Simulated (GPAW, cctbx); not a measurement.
# tetragonal HfO2: what bonding does to one electron reflection, worked out

tetragonal HfO2, P4_2/nmc (no. 137, origin choice 1), a = 3.6070 Å, b = 3.6070 Å, c = 5.2169 Å, α = 90.00°, β = 90.00°, γ = 90.00°.

| atom | mult. | x | y | z |
| --- | --- | --- | --- | --- |
| Hf1 | 2 | 0 | 0 | 0 |
| O1 | 4 | 0 | 1/2 | 0.2005 |

The start was typed in with rough parameters and relaxed.

A DFT run (GPAW, PBE, 550 eV, 5×5×4 k-points (along the axes of the calculation cell), Fermi–Dirac width 0.05 eV) gives the static X-ray structure factor of 110 as 97.897 e for the conventional cell; superposed free atoms give 99.506 e. **Problem.** Find the Fourier component V of the crystal potential and the two-beam extinction distance at 200 kV in both cases.

## Step 1: Geometry

The cell volume is Ω = 67.88 Å³ and d(110) = 2.5505 Å, so g = 1/d = 0.3921 Å⁻¹.

## Step 2: The nuclei

Electrons feel nuclei as well as electrons, so the nuclear charges are summed with the same phases.

Phase sums Σ exp(2πi h·x), turned so that the total is real and positive: Hf +2.000, O -4.000. Then F_Z = 72 × (+2.000) + 8 × (-4.000) = 112.00 e. The electron term has the same sign for this reflection.

## Step 3: Mott–Bethe

Poisson's equation, term by term, gives V = (e/4πε₀)(F_Z − F)/(πΩg²), with e/4πε₀ = 14.3996 V Å.

The prefactor is 14.3996 × 2.5505²/(π × 67.88) = 0.43928 V per electron. Free atoms: (112.00 − 99.506) × 0.43928 = 5.488 V. Crystal: (112.00 − 97.897) × 0.43928 = 6.195 V. F changes by -1.62 % and V by +12.9 %: the same 1.61 e is measured against F_Z − F = 12.5 e in place of F = 99.5 e.

## Step 4: Extinction distance

In the two-beam case ξ = 1/(λU) with U = 2γm₀eV/h², that is ξ = 150.41 V Å²/(γλV).

At 200 kV, λ = 0.02508 Å and γ = 1.3914. Free atoms: ξ = 785 Å. Crystal: ξ = 696 Å. The thickness fringes go as sin²(πt/ξ), so the two patterns slip by a quarter of a period when t|1/ξ₁ − 1/ξ₀| = 1/4, at t ≈ 152 nm. Thermal motion, absorption and many-beam coupling, left out here, change a real pattern.

## Step 5: Answer

V(110) is 6.20 V against 5.49 V, and ξ is 696 against 785 Å. Limits: static atoms, two beams.

What the underlying runs cost (HfO2), on shared hosts:

| program | run | level | atoms | k-mesh | cutoff | hardware | wall time |
| --- | --- | --- | --- | --- | --- | --- | --- |
| GPAW | relaxation | PBE | 6 | 5×5×4 | 900 eV | 8 MPI ranks of Arm Neoverse N1 | 48 s |
| GPAW | SCF and density | PBE | 6 | 5×5×4 | 550 eV | 8 MPI ranks of Arm Neoverse N1 | 15 s |
| cctbx | structure factors | – | – | – | – | 1 thread of Arm Neoverse N1 | 0.46 s |

Each time is that of one step. Some steps read the files of earlier runs, which need not all be listed here.
